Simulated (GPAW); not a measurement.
# Collinear magnetic orders of 1 ML Co on Nb(001), 3 substrate layers with GPAW, part 2 of 2

Wanted: the moments of 1 ML Co on Nb(001), 3 substrate layers and the energy of each order that was tried.

GPAW 26.7.0; PBE; plane waves with GPAW's PAW setups, scalar-relativistic.

So far, largest spin moment in the augmentation sphere (μB): step 2 (start 1: ferro +) 1.14; step 3 (start 2: antiferro q=(1/2,1/2,0) +-) 1.30.

**4. Run 3 (antiferro q=(0,1/2,0) +-)**

Reversing part of the moments tests the sign of the couplings between them.

This order needs a doubled cell of 8 atoms. Its mesh is chosen so that both cells sample the same points.

The input, order3.py:

```python
import json
import numpy as np
from ase import Atoms
from ase.parallel import paropen, parprint
from gpaw import GPAW

atoms = Atoms(['Nb', 'Nb', 'Nb', 'Nb', 'Nb', 'Nb', 'Co', 'Co'],
    cell=[[3.3279, 0.0, 0.0],
         [0.0, 6.6558, 0.0],
         [0.0, 0.0, 18.633329]],
    scaled_positions=[[0.0, 0.0, 0.375671],
         [0.0, 0.5, 0.375671],
         [0.5, 0.25, 0.464971],
         [0.5, 0.75, 0.464971],
         [0.0, 0.0, 0.55427],
         [0.0, 0.5, 0.55427],
         [0.5, 0.25, 0.624329],
         [0.5, 0.75, 0.624329]],
    pbc=True,
    magmoms=[0.0, 0.0, 0.0, 0.0, 0.0, 0.0, 2.0, -2.0])
atoms.calc = GPAW(mode={'name': 'pw', 'ecut': 500},
    xc='PBE',
    kpts={'size': (10, 5, 1), 'gamma': True},
    occupations={'name': 'fermi-dirac', 'width': 0.05},
    convergence={'density': 1e-05, 'energy': 1e-05},
    maxiter=250,
    symmetry={'tolerance': 1e-4},
    txt='order3.txt')
e = atoms.get_potential_energy(force_consistent=True)
res = {'free_energy': e, 'energy_sigma0': atoms.get_potential_energy(), 'fermi_energy': atoms.calc.get_fermi_level()}
res['moments'] = atoms.get_magnetic_moments().tolist()
res['total'] = atoms.get_magnetic_moment()
parprint('site moments (muB):', np.round(res['moments'], 3))
parprint(f"total moment: {res['total']:.3f} muB")
parprint(f'free energy: {e:.6f} eV')
atoms.calc.write('order3.gpw')
with paropen('results.json', 'w') as f:
    json.dump(res, f)
```

Command:

```bash
$ OMP_NUM_THREADS=1 mpirun -n 4 gpaw python order3.py > order3.log
```

Output:

```text
site moments (muB): [-0.     0.     0.031 -0.031 -0.     0.     1.109 -1.109]
total moment: 0.000 muB
free energy: -71.628764 eV

--- order3.txt ---
Input parameters:
  mode=PW(ecut=500),
  convergence={'density': 1e-05, 'energy': 1e-05},
  kpts=MonkhorstPack(size=(10, 5, 1), gamma=True),
  maxiter=250,
  occupations=Occupations(name='fermi-dirac', width=0.05),
  symmetry=Symmetry(tolerance=0.0001),
  xc=XC(name='PBE')
[...]
|         42 |         0.434 |     1.000 |         0.434 |     1.000 |
[...]
|         52 |         1.955 |     0.000 |         1.955 |     0.000 |
|         53 |         1.963 |     0.000 |         1.963 |     0.000 |
|         54 |         2.084 |     0.000 |         2.084 |     0.000 |
|        ... |               |           |               |           |
|         61 |         3.378 |     0.000 |         3.378 |     0.000 |

No gap
No difference between direct/indirect transitions

[key lines of the parts left out:]
Free energy:     -71.628764
Converged in 39 steps
dipole moment: (-48.724721, -48.724746, -0.117620)  # |e|*Ang
Fermi level: 1.059
```

It took 7.9 min on 4 MPI ranks of Arm Neoverse V1, shared host; peak memory 1.8 GiB; 32 min of CPU time.

Spin moment in the augmentation sphere by atom:

```tsv
atom	spin moment in the augmentation sphere (μB)
Nb1	0.00
Nb2	0.00
Nb3	0.03
Nb4	-0.03
Nb5	0.00
Nb6	0.00
Co7	1.11
Co8	-1.11
```

Read from the output:

| Quantity | Value |
| --- | --- |
| magnetization | 0 μB |
| final state | antiferromagnetic |

It lies 1.93 meV a seeded atom over the first start, and its largest moment is 1.11 μB against 1.14 μB.

**5. Run 4 (no spin polarisation)**

A run without seeds gives the energy of the state without moments.

The input, nospin.py:

```python
import json
import numpy as np
from ase import Atoms
from ase.parallel import paropen, parprint
from gpaw import GPAW

atoms = Atoms(['Nb', 'Nb', 'Nb', 'Co'],
    cell=[[3.3279, 0.0, 0.0],
         [0.0, 3.3279, 0.0],
         [0.0, 0.0, 18.633329]],
    scaled_positions=[[0.0, 0.0, 0.375671],
         [0.5, 0.5, 0.464971],
         [0.0, 0.0, 0.55427],
         [0.5, 0.5, 0.624329]],
    pbc=True)
atoms.calc = GPAW(mode={'name': 'pw', 'ecut': 500},
    xc='PBE',
    kpts={'size': (10, 10, 1), 'gamma': True},
    occupations={'name': 'fermi-dirac', 'width': 0.05},
    convergence={'density': 1e-05, 'energy': 1e-05},
    maxiter=250,
    symmetry={'tolerance': 1e-4},
    txt='nospin.txt')
e = atoms.get_potential_energy(force_consistent=True)
res = {'free_energy': e, 'energy_sigma0': atoms.get_potential_energy(), 'fermi_energy': atoms.calc.get_fermi_level()}
parprint(f'free energy: {e:.6f} eV')
atoms.calc.write('nospin.gpw')
with paropen('results.json', 'w') as f:
    json.dump(res, f)
```

Command:

```bash
$ OMP_NUM_THREADS=1 mpirun -n 4 gpaw python nospin.py > nospin.log
```

Output:

```text
free energy: -35.788141 eV

--- nospin.txt ---
Input parameters:
  mode=PW(ecut=500),
  convergence={'density': 1e-05, 'energy': 1e-05},
  kpts=MonkhorstPack(size=(10, 10, 1), gamma=True),
  maxiter=250,
  occupations=Occupations(name='fermi-dirac', width=0.05),
  symmetry=Symmetry(tolerance=0.0001),
  xc=XC(name='PBE')

Diagonalizing LCAO Hamiltonian
Converting LCAO to pw mode
   .-------.
  /|       |
 * |       |
[...]
|        ... |               |           |
|         15 |        -2.065 |     2.000 |
|         16 |        -1.094 |     2.000 |
|         17 |        -1.060 |     2.000 |
|         18 |         0.095 |     2.000 |
[...]
|         28 |         1.961 |     0.000 |
|         29 |         2.772 |     0.000 |
|         30 |         3.379 |     0.000 |
|        ... |               |           |
|         32 |         4.174 |     0.000 |

No gap
No difference between direct/indirect transitions

[key lines of the parts left out:]
Free energy:     -35.788141
Converged in 20 steps
dipole moment: (-24.365158, -24.365158, -0.057552)  # |e|*Ang
Fermi level: 1.057
```

Wall time 41 s (4 MPI ranks); peak memory 0.9 GiB; 2.8 min of CPU time.

This step gave:

| Quantity | Value |
| --- | --- |
| final state | non-magnetic (no spin polarisation) |

It lies 28.2 meV a seeded atom over the first start.

**6. Ranking**

These are free energies at a smearing of 0.05 eV, so its entropy term is in the differences. They are divided by the number of seeded atoms, so that cells of unlike size compare. Wavevectors q in the names are fractions of the reciprocal vectors of the first run's cell.

Orders:

```tsv
start	final state	typed order kept	energy over the lowest (meV a seeded atom)	largest site moment (μB)	net moment (μB a primitive cell)	mesh matched	CPU time (s)
ferro +	ferromagnetic	yes	26.75	1.141	0.8769	yes	418.9
antiferro q=(1/2,1/2,0) +-	antiferromagnetic	yes	0	1.304	0	yes	2846
antiferro q=(0,1/2,0) +-	antiferromagnetic	yes	28.68	1.109	0	yes	1898
no spin polarisation	non-magnetic	-	54.92	0	0	yes	165
```

**7. What came out**

```yaml
lowest_state_found: antiferromagnetic (typed antiferro q=(1/2,1/2,0) +-)
largest_site_moment: 1.30 μB
next_state: ferromagnetic, 26.8 meV a seeded atom higher
energy_gained_by_spin_polarisation: 54.9 meV a seeded atom
```

In words: The lowest state found is antiferromagnetic, reached from the start antiferro q=(1/2,1/2,0) +-, with moments up to 1.30 μB. The next state costs 27 meV a seeded atom. This is the lowest of 4 finished starts, no proof of the ground state.

[Logs and program files are shortened in this print: banners, set-up blocks, solver, clock and traceback lines can be left out without a mark of their own.]

[Logs are printed without paths, hosts, clocks, repeated set-up lines and the standing remarks that a program may print on its own settings, such as how far it seeks lower states.]

[Hosts, paths, dates, database ids (printed as entryN), source tags and the programs' standing remarks are cut or masked in the printed files.]

[Where a cell is said to come from a database of computed structures, the database is the Materials Project.]
